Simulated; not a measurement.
# Residual resistivity of an alloy: Au(111) with 4 layers of random Au-Nb, 2x2

How strongly does chemical disorder scatter in Au(111) with 4 layers of random Au-Nb, 2x2?

Calculated with an electronic-structure code; plane-wave DFT, PBE, PAW files; ballistic transport by layer matching (Landauer), zero bias; PAW set soft_1.

Most raw output is cut from this account.

### 1. Starting point

The cell holds 40 atoms: 28 Au and 12 Nb. Cell: a = 5.768 Å, b = 5.768 Å, c = 23.605 Å, α = 93.5°, β = 86.5°, γ = 120.0°. It derives from Au. Regions: lead, 24 atoms (24 Au); scattering region, 16 atoms (12 Nb and 4 Au). The structure is stacked along c, and the current runs across the ab planes.

### 2. With 4 alloy layers

In 4 layers a share of 0.75 of the sites is given to Nb at random. The layers about the cell's end stay perfect and serve as the lead. Disorder leaves little or no symmetry, which makes such runs dear. Energies from -0.05 to 0.05 eV in steps of 0.05 eV are too few for the program's thermal sum, so it prints no conductance; for a metal the transmission near the Fermi level serves, at a fraction of the cost.

File input.yaml:

```yaml
crystal:
  lattice:
    - [5.7675164607, 0.0, 0.0]
    - [-2.8837582304, 4.9948157718, 0.0]
    - [1.4418791152, -0.8324692953, 23.5457873532]
  atoms:
    - { symbol: Au, position: [0.9916666667, 0.0083333333, 0.05] }
    - { symbol: Au, position: [0.9916666667, 0.5083333333, 0.05] }
    - { symbol: Au, position: [0.4916666667, 0.0083333333, 0.05] }
    - { symbol: Au, position: [0.4916666667, 0.5083333333, 0.05] }
    - { symbol: Au, position: [0.1416666667, 0.3583333333, 0.15] }
    - { symbol: Au, position: [0.1416666667, 0.8583333333, 0.15] }
    - { symbol: Au, position: [0.6416666667, 0.3583333333, 0.15] }
    - { symbol: Au, position: [0.6416666667, 0.8583333333, 0.15] }
[... 28 atom lines left out ...]
    - { symbol: Au, position: [0.8416666667, 0.1583333333, 0.95] }
    - { symbol: Au, position: [0.8416666667, 0.6583333333, 0.95] }
    - { symbol: Au, position: [0.3416666667, 0.1583333333, 0.95] }
    - { symbol: Au, position: [0.3416666667, 0.6583333333, 0.95] }
kpoints:
  mp_grid: { grid: [5, 5, 1] }
hamiltonian:
  xc: pbe
  pseudopotentials: { kind: paw, paw: { folder: soft_1 } }
scf:
  occupations: { method: fermi_dirac, width: 0.1 }
output:
  transmission:
    leads: [[0, 4]]
    kmesh: [10, 10]
    e_range: [-0.05, 0.05]
    de: 0.05
  write_potential: true
  write_density: true
  volumetric_format: npy
```

Command:

```
dft run input.yaml --threads 4 --pin off --max-ram 15360MiB --backend cpu --events-out ev --progress --plain --runs-dir out
```

Wall time 8.4 min (4 threads of Arm Neoverse V2, shared host); peak memory 5.5 GiB; 28 min of CPU time.

This step gave:

* free energy: -422860.7067 eV
* energy at zero smearing: -422860.2759 eV
* Fermi energy: 20.46 eV
* cell area: 28.81 Å²
* transmission per spin nearest the Fermi level: 1.100
* open channels per spin nearest the Fermi level: 3.21
* step of the lead's potential: 18.4 meV

Per spin. Transmission, zone mean against energy, zero at the Fermi level:

```
energy (eV)  transmission, zone mean
    -0.0500                     1.11
     0.0000                     1.10
     0.0500                     1.03
```

Per spin. The open channels, zone mean, lead stays at 3.21 for energy from -0.05 to 0.05 eV.

Transmission over k1 and k2. At 0.0000 eV from the Fermi level.

Ten even steps from '_' (0.24) to '@' (2.05):
```
====--======::--==++
==--@@--==##--::--==
====--%%++@@==..::--
..====++**##%%==--::
__==##@@##++##@@##==
..::--==%%##**++====
==--::..==@@++%%--==
====--::--##==--@@--
==++==--::======--==
##======..__..======
```
Columns: k1 (b1) from -0.5 to 0.4; rows upwards: k2 (b2) from -0.5 to 0.4.

Open channels over k1 and k2. At 0.0000 eV from the Fermi level.

Ten even steps from '_' (3.00) to '@' (4.00):
```
__@@______@@________
____@@____@@________
______@@__@@________
____________________
@@@@@@@@______@@@@@@
____________________
__________@@__@@____
__________@@____@@__
__________@@______@@
@@________@@________
```
Columns: k1 (b1) from -0.5 to 0.4; rows upwards: k2 (b2) from -0.5 to 0.4.

Over the solved energies the transmission per spin lies between 1.03 and 1.11, out of 3.21 channels of the lead on average (up to 3.21).

### 3. With 8 alloy layers

In 8 layers a share of 0.75 of the sites is given to Nb at random. A fresh draw is used; the growth of the resistance with length is what counts.

System of this step: Au(111) with 8 layers of random Au-Nb, 2x2. The cell holds 56 atoms: 32 Au and 24 Nb. Cell: a = 5.768 Å, b = 5.768 Å, c = 33.006 Å, α = 87.5°, β = 92.5°, γ = 120.0°. It derives from Au. Regions: lead, 24 atoms (24 Au); scattering region, 32 atoms (8 Au and 24 Nb). The structure is stacked along c, and the current runs across the ab planes.

File input.yaml:

```yaml
crystal:
  lattice:
    - [5.7675164607, 0.0, 0.0]
    - [-2.8837582304, 4.9948157718, 0.0]
    - [-1.4418791152, 0.8324692953, 32.9641022945]
  atoms:
    - { symbol: Au, position: [0.005952381, 0.994047619, 0.0357142857] }
    - { symbol: Au, position: [0.005952381, 0.494047619, 0.0357142857] }
    - { symbol: Au, position: [0.505952381, 0.994047619, 0.0357142857] }
    - { symbol: Au, position: [0.505952381, 0.494047619, 0.0357142857] }
    - { symbol: Au, position: [0.1845238095, 0.3154761905, 0.1071428571] }
    - { symbol: Au, position: [0.1845238095, 0.8154761905, 0.1071428571] }
    - { symbol: Au, position: [0.6845238095, 0.3154761905, 0.1071428571] }
    - { symbol: Au, position: [0.6845238095, 0.8154761905, 0.1071428571] }
[... 44 atom lines left out ...]
    - { symbol: Au, position: [0.3273809524, 0.1726190476, 0.9642857143] }
    - { symbol: Au, position: [0.3273809524, 0.6726190476, 0.9642857143] }
    - { symbol: Au, position: [0.8273809524, 0.1726190476, 0.9642857143] }
    - { symbol: Au, position: [0.8273809524, 0.6726190476, 0.9642857143] }
kpoints:
  mp_grid: { grid: [5, 5, 1] }
hamiltonian:
  xc: pbe
  pseudopotentials: { kind: paw, paw: { folder: soft_1 } }
scf:
  occupations: { method: fermi_dirac, width: 0.1 }
output:
  transmission:
    leads: [[0, 4]]
    kmesh: [10, 10]
    e_range: [-0.05, 0.05]
    de: 0.05
  write_potential: true
  write_density: true
  volumetric_format: npy
```

Elapsed: 15 min, on 4 threads; peak memory 10 GiB.

Numbers from this step:

```yaml
free_energy: -530091.3697 eV
energy_at_zero_smearing: -530090.6462 eV
fermi_energy: 20.28 eV
transmission_per_spin_nearest_the_fermi_level: 1.001
step_of_the_lead_s_potential: 10.2 meV
```

Per spin. Transmission, zone mean against energy, zero at the Fermi level:

```
energy (eV)  transmission, zone mean
    -0.0500                     1.06
     0.0000                     1.00
     0.0500                     1.05
```

Over the solved energies the transmission per spin lies between 1.00 and 1.06, out of 3.21 channels of the lead on average (up to 3.21).

### 4. With 12 alloy layers

In 12 layers a share of 0.75 of the sites is given to Nb at random. A fresh draw is used; the growth of the resistance with length is what counts.

System of this step: Au(111) with 12 layers of random Au-Nb, 2x2. The cell holds 72 atoms: 36 Au and 36 Nb. Its edges and angles: a = 5.768 Å, b = 5.768 Å, c = 42.382 Å, α = 90.0°, β = 90.0°, γ = 120.0°. It derives from Au. Regions: lead, 24 atoms (24 Au); scattering region, 48 atoms (36 Nb and 12 Au). The structure is stacked along c, and the current runs across the ab planes.

File input.yaml:

```yaml
crystal:
  lattice:
    - [5.7675164607, 0.0, 0.0]
    - [-2.8837582304, 4.9948157718, 0.0]
    - [0.0, 0.0, 42.3824172358]
  atoms:
    - { symbol: Au, position: [0.0, 0.0, 0.0277777778] }
    - { symbol: Au, position: [0.0, 0.5, 0.0277777778] }
    - { symbol: Au, position: [0.5, 0.0, 0.0277777778] }
    - { symbol: Au, position: [0.5, 0.5, 0.0277777778] }
    - { symbol: Au, position: [0.1666666667, 0.3333333333, 0.0833333333] }
    - { symbol: Au, position: [0.1666666667, 0.8333333333, 0.0833333333] }
    - { symbol: Au, position: [0.6666666667, 0.3333333333, 0.0833333333] }
    - { symbol: Au, position: [0.6666666667, 0.8333333333, 0.0833333333] }
[... 60 atom lines left out ...]
    - { symbol: Au, position: [0.3333333333, 0.1666666667, 0.9722222222] }
    - { symbol: Au, position: [0.3333333333, 0.6666666667, 0.9722222222] }
    - { symbol: Au, position: [0.8333333333, 0.1666666667, 0.9722222222] }
    - { symbol: Au, position: [0.8333333333, 0.6666666667, 0.9722222222] }
kpoints:
  mp_grid: { grid: [5, 5, 1] }
hamiltonian:
  xc: pbe
  pseudopotentials: { kind: paw, paw: { folder: soft_1 } }
scf:
  occupations: { method: fermi_dirac, width: 0.1 }
output:
  transmission:
    leads: [[0, 4]]
    kmesh: [10, 10]
    e_range: [-0.05, 0.05]
    de: 0.05
  write_potential: true
  write_density: true
  volumetric_format: npy
```

Elapsed: 25 min, on 4 threads; peak memory 8.5 GiB.

This step gave:

- free energy: -637320.4070 eV
- energy at zero smearing: -637319.3687 eV
- Fermi energy: 20.21 eV
- transmission per spin nearest the Fermi level: 0.8164
- step of the lead's potential: 7.8 meV

Per spin. Table of transmission, zone mean by energy, zero at the Fermi level:

```
energy (eV)  transmission, zone mean
    -0.0500                    0.846
     0.0000                    0.816
     0.0500                    0.789
```

Over the solved energies the transmission per spin lies between 0.789 and 0.846, out of 3.21 channels of the lead on average (up to 3.21).

### 5. The fit

This step: plane-wave DFT, PBE, PAW files; ballistic transport by layer matching (Landauer), zero bias; residual resistivity from the slope of the area resistance, atoms on the host's lattice; PAW set soft_1.

This step gave:

```
resistivity           : 59.05 µΩ cm
intercept             : 1.590 fΩ m²
scatter about the fit : 0.1893 fΩ m²
```

Resistance, by row:

```
run  length (Å)      T  channels N  RA (fΩ m²)
 n4       9.418  1.081        3.21        2.28
 n8       18.84  1.035        3.21       2.435
n12       28.25  0.817        3.21       3.393
```

Area resistance against length of the alloy:

```
length of the alloy (Å)  area resistance (fΩ m²)
                   9.42                     2.28
                  18.84                     2.44
                  28.25                     3.39
```

The area resistance goes from 2.3 to 3.4 fΩ m² between 9.4 and 28.3 Å, a slope of 59 µΩ cm.

By hand from the end points: (3.393 − 2.280) fΩ m² / (28.25 − 9.42) Å = 59 µΩ cm, since 1 fΩ m² per Å is 1000 µΩ cm.

### 6. What came out

```
resistivity from the slope  : 59.1 µΩ cm
area resistance over 9.42 Å : 2.28 fΩ m²
area resistance over 18.8 Å : 2.44 fΩ m²
area resistance over 28.3 Å : 3.39 fΩ m²
```

What this shows: The slope gives 59 µΩ cm. The points scatter by 0.19 fΩ m² about the line, with one random draw a length in a 2x2 cell, so the slope is a rough value. Read with a model of isotropic scattering on a spherical Fermi surface and the lead's 0.86×10¹⁵ S/m², this slope means a mean free path near 15 Å (a rough figure, since the alloy's own channel count differs); over these lengths the model's slope is within 3 % of its bulk resistivity. The atoms sit on the host's lattice, so scattering by size misfit is left out. With 75 % of Nb, whose own structure is another, this is a hypothetical phase. Spin-orbit coupling is left out, which matters for Au.

[Logs are printed without paths, hosts, clocks, repeated set-up lines and the standing remarks that a program may print on its own settings, such as how far it seeks lower states.]

[Hosts, paths, dates, database ids (printed as entryN), source tags and the programs' standing remarks are cut or masked in the printed files.]
